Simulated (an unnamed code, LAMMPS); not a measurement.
# Glassy 72SiO2-17Al2O3-6BaO-6ZnO (mol %) (116 atoms): where an added charge goes, part 3 of 4

Aim: add and remove one electron in glassy 72SiO2-17Al2O3-6BaO-6ZnO (mol %) (116 atoms), with atoms held and relaxed, and read trapping energy and localisation.

unnamed code; Kohn-Sham DFT, PBE, PAW (set soft_2), plane waves.

The cell: 26 Si, 12 Al, 2 Ba, 2 Zn and 74 O. The quench rate of 50 K/ps far exceeds what a furnace or splat quench reaches. The starting topology of bonds comes from the classical model. The Brillouin zone is sampled at Γ only, in a cell whose shortest periodic width is 12 Å. Spin–orbit coupling is left out.

So far. Step 6 (An extra electron, atoms relaxed): The relaxation converged after 4 steps, 0.0338 eV below its start, with a largest force component of 0.046 eV/Å. Step 6 (An extra electron, atoms relaxed): An extra electron, atoms relaxed: the energy stands 6.84 eV above that of the reference. An odd electron should give 1 μB; this run ended with the carrier shared between both spins.

## Step 7: An extra electron, levels at the relaxed geometry

A single point at the new geometry gives levels and spin density.

input.yaml

```yaml
crystal:
  lattice:
    - [11.7816, 0.0, 0.0]
    - [0.0, 11.7816, 0.0]
    - [0.0, 0.0, 11.7816]
  atoms:
    - { symbol: Si, position: [0.35747, 0.03432, 0.72918] }
    - { symbol: Si, position: [0.47583, 0.78386, 0.99621] }
    - { symbol: Si, position: [0.01028, 0.86897, 0.99557] }
    - { symbol: Si, position: [0.87948, 0.03598, 0.83608] }
    - { symbol: Si, position: [0.76379, 0.87267, 0.66255] }
    - { symbol: Si, position: [0.26197, 0.85219, 0.89262] }
    [... 104 atom lines left out ...]
    - { symbol: O, position: [0.68192, 0.14029, 0.63473] }
    - { symbol: O, position: [0.33775, 0.79801, 0.99754] }
    - { symbol: O, position: [0.13505, 0.87926, 0.93921] }
    - { symbol: O, position: [0.50827, 0.73315, 0.87343] }
    - { symbol: O, position: [0.63531, 0.8081, 0.67897] }
    - { symbol: O, position: [0.2436, 0.76117, 0.78892] }
total_charge: -1
kpoints:
  mp_grid: { grid: [1, 1, 1] }
hamiltonian:
  xc: pbe
scf:
  occupations: { method: fermi_dirac, width: 0.01 }
  lower_state_search: "off"
output:
  forces: true
  stress: true
  populations: true
  dos:
    method: { smearing: { sigma: 0.15 } }
    de: 0.1
    projected: { site_lists: { Al: [Al], Ba: [Ba], O: [O], Si: [Si], Zn: [Zn] } }
  eigenvalues: true
  write_density: true
  write_potential: true
  volumetric_format: npy
magnetization:
  spin_polarized: true
  initial_magnetization: 1
```

Run with:

```bash
> dft run input.yaml --threads 4 --pin off --max-ram 8192MiB --backend cpu --events-out ev --progress --plain --runs-dir out
```

Numbers of over 12 decimals in the logs are rounded to 6 here.

The log of the run:

```text
[...]
Crystal: 116 atoms, lattice volume = 1635.358 Å³
Basis set: ecut = 420 eV, 31919 PW (Γ), exchange–correlation on 160×160×160 points (8 copies of the dense FFT grid, shifted against one another)
Bands: 431, of which v1, the nominal top of the filled ones, is band 315 counted from 1 (314 counted from 0)
Symmetry: 1 space group operations
[...]
k-points: 1
[...]
Starting moments: Σ|m| = 1 μB on 116 of 116 sites
[...]
SCF iter   1: F=—  HF=-83697.874136 eV  |F-HF|=—  |Δ(HF+E_count)|=         —  Δρ=5.49e-2 (↑5.44e-2 ↓5.49e-2)  dr2=2.11e2  dr2_m=7.12e-2  M=1.000 μB ∫|m|=1.032 μB  β_m=1.00  ethr=3.10e-3  ⟨swp⟩=9.5  Hψ=4976  notcnv=0  defer=147
[...]
SCF iter   2: F=—  HF=-83650.018022 eV  |F-HF|=—  |Δ(HF+E_count)|=         —  Δρ=2.62e-2 (↑2.62e-2 ↓2.62e-2)  dr2=5.81e1  dr2_m=7.96e-3  M=1.000 μB ∫|m|=1.112 μB  β_m=0.30  ethr=3.10e-3  ⟨swp⟩=3.0  Hψ=1955  notcnv=0  defer=216
[...]
SCF iter   8: F=—  HF=-83634.581754 eV  |F-HF|=—  |Δ(HF+E_count)|=   6.60e-3  Δρ=4.57e-4 (↑4.57e-4 ↓4.31e-4)  dr2=4.75e-3  dr2_m=1.94e-3  M=0.798 μB ∫|m|=0.839 μB  β_m=0.30  ethr=1.72e-6  ⟨swp⟩=3.0  Hψ=1225  notcnv=0  defer=216
[...]
SCF iter  10: F=—  HF=-83634.593826 eV  |F-HF|=—  |Δ(HF+E_count)|=   7.81e-3  Δρ=8.96e-5 (↑8.96e-5 ↓8.22e-5)  dr2=4.06e-4  dr2_m=7.18e-5  M=0.625 μB ∫|m|=0.660 μB  β_m=0.80  ethr=4.94e-7  ⟨swp⟩=4.0  Hψ=1311  notcnv=0  defer=216
[...]
SCF iter  20: F=—  HF=-83634.595016 eV  |F-HF|=—  |Δ(HF+E_count)|=   1.33e-6  Δρ=1.89e-6 (↑1.75e-6 ↓1.89e-6)  dr2=1.74e-7  dr2_m=5.54e-9  M=0.019 μB ∫|m|=0.020 μB  β_m=0.87  ethr=1.59e-11  ⟨swp⟩=25.0  Hψ=9202  notcnv=0
SCF iter  21: F=-83634.595016 eV  HF=-83634.595016 eV  |F-HF|=2.68e-8  |Δ(HF+E_count)|=   1.76e-7  Δρ=8.63e-7 (↑8.63e-7 ↓8.43e-7)  dr2=4.07e-8  dr2_m=4.06e-11  M=0.001 μB ∫|m|=0.001 μB  ethr=1.59e-11  ⟨swp⟩=8.0  Hψ=6292  notcnv=0
[...]
SCF 1 converged in 21 iterations: F = -83634.595016 eV  dr2 = 4.07e-8
[...]
SCF converged after 21 iterations
Magnetization: 0.0007 μB (314.5003 up, 314.4997 down)
Absolute magnetization: 0.0007 μB (∫|ρ↑−ρ↓|, with the PAW one-centre terms)
[...]
Per-site moments (μB) at R_I (Å): [(2.467811116100274e-7, 0.666272), (6.40636356167481e-7, 0.664561), (2.881795347804904e-7, 0.666507), (2.498877663413833e-7, 0.665535), (3.9774110797957275e-7, 0.660377), [...]
Free energy (F): -83634.595016 eV
[...]
Internal energy: -83634.581153 eV  (E = F + TS)
E sigma→0 (E₀):  -83634.588085 eV
Entropy (-TS):   -0.013863 eV (-0.120 meV/atom)
Fermi energy:    6.835706 eV
[...]
Σ components = -83634.595016   (vs F -83634.595016, Δ=0.00e0)
--- Forces (eV/Å), atoms counted from 1 ---
  atom   1  Si    -0.00339769    -0.00373630    -0.00692871
  atom   2  Si    -0.01070518    -0.01355962    -0.01260308
  atom   3  Si    -0.00679841    -0.01883494     0.00239222
  atom   4  Si    -0.00845542    -0.01437420    -0.00289074
[...]
atom 116  O     -0.02544294     0.02492640    -0.02311373
  max |Σ_I F_I| component: 4.12e-5 eV/Å
--- Stress (GPa, compression-positive) ---
        0.297089      -1.123264       1.204608
       -1.123265      -0.603775       0.001707
        1.204611       0.001710       0.027031
  P = ⅓ Tr σ = -0.0932 GPa (-0.932 kbar)
--- Band table (eV) ---
[...]
--- Löwdin populations: 116 sites ---
  site symbol       q [e]    m [muB]
     0     Si      2.2511     0.0000
     1     Si      2.2490     0.0000
     2     Si      2.2167     0.0000
[...]
115      O      6.7916     0.0000
  spilling = 0.012079 (of n_electrons = 629.000000)
```

Run time: 34 s. Hardware: 4 threads of AMD EPYC 9R45, shared host; peak memory 3.9 GiB; 2.2 min of CPU time.

An extra electron, levels at the relaxed geometry: the energy stands 6.84 eV above that of the reference. An odd electron should give 1 μB; this run ended with the carrier shared between both spins.

The levels nearest the highest filled one (over half full), pooled over k-points and spins:

| level less the highest filled one (eV) | occupation |
| --- | --- |
| -3.92 | 1 |
| -3.92 | 1 |
| 0 | 0.5 |
| 0 | 0.5 |
| 0.986 | 0 |
| 0.986 | 0 |
| 1.21 | 0 |
| 1.21 | 0 |

## Step 8: Neutral at the geometry of the electron

The neutral cell at the new geometry gives the energy of that geometry without the charge.

input.yaml

```yaml
crystal:
  lattice:
    - [11.7816, 0.0, 0.0]
    - [0.0, 11.7816, 0.0]
    - [0.0, 0.0, 11.7816]
  atoms:
    [... the 116 atom lines of step 7 ...]
kpoints:
  mp_grid: { grid: [1, 1, 1] }
hamiltonian:
  xc: pbe
scf:
  occupations: { method: fixed }
output:
  forces: true
  stress: true
  populations: true
  dos:
    method: { smearing: { sigma: 0.15 } }
    de: 0.1
    projected: { site_lists: { Al: [Al], Ba: [Ba], O: [O], Si: [Si], Zn: [Zn] } }
  eigenvalues: true
```

The log of the run:

```text
[...]
Crystal: 116 atoms, lattice volume = 1635.358 Å³
Basis set: ecut = 420 eV, 31919 PW (Γ), exchange–correlation on 160×160×160 points (8 copies of the dense FFT grid, shifted against one another)
Bands: 430, of which v1, the nominal top of the filled ones, is band 314 counted from 1 (313 counted from 0)
Symmetry: 1 space group operations
[...]
k-points: 1
[...]
SCF iter   1: F=—  HF=-83641.421947 eV  |F-HF|=—  |Δ(HF+E_count)|=         —  Δρ=2.00e-3  dr2=1.49e-1  ethr=1.77e-3  ⟨swp⟩=4.0  Hψ=1684  notcnv=0  defer=114
[...]
SCF iter  10: F=-83641.400293 eV  HF=-83641.400293 eV  |F-HF|=2.55e-8  |Δ(HF+E_count)|=   1.98e-8  Δρ=1.56e-6  dr2=4.07e-8  ethr=1.59e-11  ⟨swp⟩=22.0  Hψ=3486  notcnv=0
SCF 1 converged in 10 iterations: F = -83641.400293 eV  dr2 = 4.07e-8
[...]
SCF converged after 10 iterations
Free energy (F): -83641.400293 eV
[...]
Internal energy: -83641.400293 eV  (E = F + TS)
E sigma→0 (E₀):  -83641.400293 eV
Fermi energy:    3.004665 eV
[...]
--- Forces (eV/Å), atoms counted from 1 ---
  atom   1  Si    -0.00317451    -0.05253048     0.00566744
  atom   2  Si    -0.06698332     0.07708375    -0.08514732
  atom   3  Si     0.04026056     0.06250851    -0.01524706
  atom   4  Si    -0.00195712    -0.09115765    -0.02282906
  atom   5  Si    -0.00442623     0.06856820     0.03785211
  atom   6  Si    -0.01194591     0.05820085     0.02343417
  atom   7  Si     0.03423800    -0.07546683    -0.01946706
  atom   8  Si     0.09139423    -0.25556037     0.01169739
  atom   9  Si    -0.05201712    -0.08361983    -0.06121344
  atom  10  Si    -0.03064387    -0.10533672     0.09996071
  atom  11  Si    -0.00513097     0.16252239     0.01218089
  atom  12  Si     0.12542815     0.20497097    -0.07346972
  atom  13  Si     0.00495556     0.07472472    -0.00989372
  atom  14  Si     0.00672314     0.12609914    -0.07383027
[...]
atom 115  O     -0.01085771    -0.03917092    -0.02477760
  atom 116  O     -0.05894505    -0.13737461    -0.05023028
  max |Σ_I F_I| component: 2.60e-5 eV/Å
--- Stress (GPa, compression-positive) ---
        0.052588      -1.179641       1.288905
       -1.179642      -0.940887      -0.005290
        1.288908      -0.005287      -0.242194
  P = ⅓ Tr σ = -0.3768 GPa (-3.768 kbar)
--- Band table (eV) ---
[...]
--- Löwdin populations: 116 sites ---
  site symbol       q [e]
     0     Si      2.2456
     1     Si      2.2408
     2     Si      2.2105
[...]
115      O      6.7884
  spilling = 0.012009 (of n_electrons = 628.000000)
```

The job ended after 10 s (4 threads; peak memory 2.4 GiB; 39 s of CPU time).

Neutral at the geometry of the electron: the energy stands 0.0340 eV above that of the reference.

## Step 9: An extra hole, atoms held

The electron count changes by one with the atoms held: a vertical process, on a uniform background, with spin and a narrow Fermi–Dirac smearing. Its energy against the neutral cell hangs on the program's zero of potential.

input.yaml, as its differences from that of step 8:

```diff
@@ -6,3 +6,4 @@
   atoms:
-    [... the 116 atom lines of step 7 ...]
+    [... the 116 atom lines of step 4 ...]
+total_charge: 1
 kpoints:
@@ -12,3 +13,4 @@
 scf:
-  occupations: { method: fixed }
+  occupations: { method: fermi_dirac, width: 0.01 }
+  lower_state_search: "off"
 output:
@@ -22 +24,7 @@
   eigenvalues: true
+  write_density: true
+  write_potential: true
+  volumetric_format: npy
+magnetization:
+  spin_polarized: true
+  initial_magnetization: 1
```

The log of the run:

```text
[...]
Crystal: 116 atoms, lattice volume = 1635.358 Å³
Basis set: ecut = 420 eV, 31919 PW (Γ), exchange–correlation on 160×160×160 points (8 copies of the dense FFT grid, shifted against one another)
Bands: 430, of which v1, the nominal top of the filled ones, is band 314 counted from 1 (313 counted from 0)
Symmetry: 1 space group operations
[...]
k-points: 1
[...]
Starting moments: Σ|m| = 1 μB on 116 of 116 sites
[...]
SCF iter   1: F=—  HF=-83712.857617 eV  |F-HF|=—  |Δ(HF+E_count)|=         —  Δρ=5.75e-2 (↑5.75e-2 ↓5.75e-2)  dr2=2.26e2  dr2_m=2.46e-1  M=1.000 μB ∫|m|=1.042 μB  β_m=1.00  ethr=3.10e-3  ⟨swp⟩=7.0  Hψ=4206  notcnv=0  defer=206
[...]
SCF iter   2: F=—  HF=-83660.617097 eV  |F-HF|=—  |Δ(HF+E_count)|=         —  Δρ=2.83e-2 (↑2.69e-2 ↓2.83e-2)  dr2=6.06e1  dr2_m=2.10e-1  M=0.369 μB ∫|m|=0.529 μB  β_m=0.30  ethr=3.10e-3  ⟨swp⟩=3.0  Hψ=1642  notcnv=0  defer=218
[...]
spin=Collinear: Kerker preconditioning applied to the charge; magnetization (m = ρ↑ − ρ↓) channel mixes plain (no charge-response kernel on spin).
SCF iter   3: F=—  HF=-83652.739488 eV  |F-HF|=—  |Δ(HF+E_count)|=    7.88e0  Δρ=1.93e-2 (↑1.90e-2 ↓1.93e-2)  dr2=3.34e1  dr2_m=1.08e-1  M=0.978 μB ∫|m|=1.058 μB  β_m=0.30  ethr=3.10e-3  ⟨swp⟩=2.0  Hψ=1118  notcnv=0  defer=218
SCF iter   4: F=—  HF=-83647.611533 eV  |F-HF|=—  |Δ(HF+E_count)|=    5.13e0  Δρ=1.30e-2 (↑1.04e-2 ↓1.30e-2)  dr2=1.47e1  dr2_m=2.40e-1  M=0.922 μB ∫|m|=1.068 μB  β_m=0.30  ethr=3.10e-3  ⟨swp⟩=3.5  Hψ=1283  notcnv=0  defer=218
[...]
SCF iter  15: F=—  HF=-83644.174998 eV  |F-HF|=—  |Δ(HF+E_count)|=   4.22e-2  Δρ=2.03e-3 (↑1.70e-3 ↓2.03e-3)  dr2=4.82e-1  dr2_m=8.71e-3  M=0.978 μB ∫|m|=1.062 μB  β_m=0.30  ethr=1.64e-4  ⟨swp⟩=3.0  Hψ=670  notcnv=0  defer=214
[...]
SCF iter  17: F=—  HF=-83644.176380 eV  |F-HF|=—  |Δ(HF+E_count)|=   8.11e-3  Δρ=1.63e-3 (↑1.29e-3 ↓1.63e-3)  dr2=3.37e-1  dr2_m=8.47e-3  M=0.996 μB ∫|m|=1.082 μB  β_m=0.15  ethr=7.68e-5  ⟨swp⟩=2.0  Hψ=648  notcnv=0  defer=214
[...]
SCF iter  47: F=-83644.154621 eV  HF=-83644.154621 eV  |F-HF|=3.70e-8  |Δ(HF+E_count)|=   7.09e-9  Δρ=9.91e-7 (↑2.57e-7 ↓9.91e-7)  dr2=4.69e-8  dr2_m=3.93e-9  M=0.999 μB ∫|m|=1.103 μB  β_m=0.54  ethr=1.59e-11  ⟨swp⟩=6.0  Hψ=4048  notcnv=0
SCF iter  48: F=-83644.154621 eV  HF=-83644.154621 eV  |F-HF|=2.42e-8  |Δ(HF+E_count)|=   2.23e-9  Δρ=4.71e-7 (↑2.22e-7 ↓4.71e-7)  dr2=2.93e-8  dr2_m=5.17e-10  M=0.999 μB ∫|m|=1.103 μB  ethr=7.49e-12  ⟨swp⟩=5.0  Hψ=3881  notcnv=0
SCF 1 converged in 48 iterations: F = -83644.154621 eV  dr2 = 2.93e-8
[...]
SCF converged after 48 iterations
Magnetization: 0.9994 μB (313.9997 up, 313.0003 down)
Absolute magnetization: 1.1039 μB (∫|ρ↑−ρ↓|, with the PAW one-centre terms)
[...]
Per-site moments (μB) at R_I (Å): [(-0.00126295, 0.666376), (-1.1688275609289091e-5, 0.664899), (-1.8341212946190818e-5, 0.666677), (-0.000454796, 0.665582), (5.007764678906662e-5, 0.659956), [...]
Free energy (F): -83644.154621 eV
[...]
Internal energy: -83644.140909 eV  (E = F + TS)
E sigma→0 (E₀):  -83644.147765 eV
Entropy (-TS):   -0.013712 eV (-0.118 meV/atom)
Fermi energy:    2.568839 eV
[...]
Σ components = -83644.154621   (vs F -83644.154621, Δ=0.00e0)
--- Forces (eV/Å), atoms counted from 1 ---
  atom   1  Si     0.24766568    -0.46740139     0.34709771
  atom   2  Si     0.16095117    -0.02815694     0.09137927
  atom   3  Si    -0.01423252    -0.14274547     0.12307994
  atom   4  Si    -0.03143183    -0.50856878     0.10214099
[...]
atom 116  O     -0.03868338    -0.20001467    -0.06148000
  max |Σ_I F_I| component: 7.64e-5 eV/Å
--- Stress (GPa, compression-positive) ---
        0.579483      -1.167520       1.283266
       -1.167521      -0.459117      -0.072646
        1.283270      -0.072643       0.191416
  P = ⅓ Tr σ = 0.1039 GPa (1.039 kbar)
--- Band table (eV) ---
[...]
--- Löwdin populations: 116 sites ---
  site symbol       q [e]    m [muB]
     0     Si      2.2287    -0.0085
     1     Si      2.2376    -0.0001
     2     Si      2.2055    -0.0003
[...]
115      O      6.7775     0.0199
  spilling = 0.011927 (of n_electrons = 627.000000)
```

Wall time 45 s (4 threads); peak memory 3.9 GiB.

An extra hole, atoms held: the energy stands 2.72 eV below that of the reference, with a moment of 1.00 μB.

The levels nearest the highest filled one (over half full), pooled over k-points and spins:

| level less the highest filled one (eV) | occupation |
| --- | --- |
| -0.0632 | 0.999 |
| -0.0445 | 0.994 |
| -0.041 | 0.992 |
| 0 | 0.67 |
| 0.0135 | 0.345 |
| 4.29 | 0 |
| 4.30 | 0 |
| 5.22 | 0 |

Spin density in the bc plane at fractional x = 0.089, with atoms of Si and Al and Zn and O within 0.2 Å of it.

Ten even steps from '0' (-0.11 × 1e-2 e/Å³) to '9' (4.33 × 1e-2 e/Å³), each cell a mean:
```
000000000000000000000000000000000
000000000000001000000000000000000
000000000000289100000000000000000
000000000000188100000000000000000
000000000000000000000000000000000
000000000000000000000000000000000
000000000000000000000000000000000
000000000000000000000000000000000
000000000000000000000000000000000
000000000000000000000000000000011
100000000000002100000000000000067
000000000000021000000000000000011
000000000000011000000000000000000
000000000000000000000000000000000
000000000000000001244100000000000
000000000000000003865100000000000
000000000000000000100000000000000
000000000000000000000000000000000
000000000000000000000000000000000
000000000000000000000000000000000
000000010000000000000000000000000
000000000000000000001000000000000
000000000000000000000000000000000
000000000000000000000000000000000
```
Columns run along b (11.8 Å), rows up along c (11.8 Å). Atoms in or near the plane, at fractional coordinates: Si at (0.85, 0.47), Al at (0.07, 0.65), Zn at (0.42, 0.87), O at (0.96, 0.55), O at (0.25, 0.13), O at (0.22, 0.59), O at (0.57, 0.36).

## Step 10: An extra hole, atoms relaxed

The atoms now respond to the charge; the energy gained comes from screening by the atoms, from trapping if the charge localises, and from any strain left in the reference.

Input and log are left out; they have the form of those shown for this kind of step.

Elapsed: 1.8 min, on 4 threads of AMD EPYC 9R45, shared host; peak memory 3.8 GiB; 6.9 min of CPU time.

The relaxation converged after 6 steps, 0.131 eV below its start, with a largest force component of 0.049 eV/Å.

An extra hole, atoms relaxed: the energy stands 2.85 eV below that of the reference, with a moment of 1.00 μB.

## Step 11: An extra hole, levels at the relaxed geometry

A single point at the new geometry gives levels and spin density.

Input and log are left out; they have the form of those shown for this kind of step.

Elapsed: 35 s, on 4 threads of AMD EPYC 9R45, shared host; peak memory 3.9 GiB; 2.3 min of CPU time.

An extra hole, levels at the relaxed geometry: the energy stands 2.85 eV below that of the reference, with a moment of 1.00 μB.

Local excerpt of 12 atoms (numbers count through the whole input) about O77, which holds the most spin; x, y, z are measured from there.

| atom | x | y | z | distance (Å) | Löwdin charge (e) |
| --- | --- | --- | --- | --- | --- |
| O77 | 0.00 | 0.00 | 0.00 | 0.00 | -0.94 |
| Si19 | -0.20 | 1.15 | -1.16 | 1.64 | 1.69 |
| Zn41 | -1.02 | -1.64 | 0.13 | 1.94 | 1.52 |
| O116 | 0.72 | 2.43 | -0.71 | 2.63 | -0.78 |
| O92 | 0.39 | 0.62 | -2.58 | 2.68 | -0.83 |
| Ba40 | 2.50 | -0.79 | -0.60 | 2.69 | 1.89 |
| O99 | -1.81 | 1.49 | -1.32 | 2.69 | -0.77 |
| O59 | -0.02 | -2.39 | -1.31 | 2.72 | -0.93 |
| O52 | -2.24 | -2.16 | 1.40 | 3.41 | -0.92 |
| O43 | -1.40 | 0.53 | 3.17 | 3.51 | -0.81 |
| Si6 | 0.94 | 3.53 | 0.49 | 3.69 | 1.78 |
| O112 | 1.85 | 2.89 | 1.71 | 3.84 | -0.77 |

The distance from O77 to Ba40 changes most, from 2.65 Å in the neutral cell to 2.69 Å.

The levels nearest the highest filled one (over half full), pooled over k-points and spins:

| level less the highest filled one (eV) | occupation |
| --- | --- |
| -0.142 | 1 |
| -0.118 | 1 |
| -0.0745 | 1 |
| 0 | 0.725 |
| 0.0194 | 0.275 |
| 4.15 | 0 |
| 4.16 | 0 |
| 5.15 | 0 |

(Part 3 of 4 ends here.)

[Logs are printed without paths, hosts, clocks, repeated set-up lines and the standing remarks that a program may print on its own settings, such as how far it seeks lower states.]

[Hosts, paths, dates, database ids (printed as entryN), source tags and the programs' standing remarks are cut or masked in the printed files.]
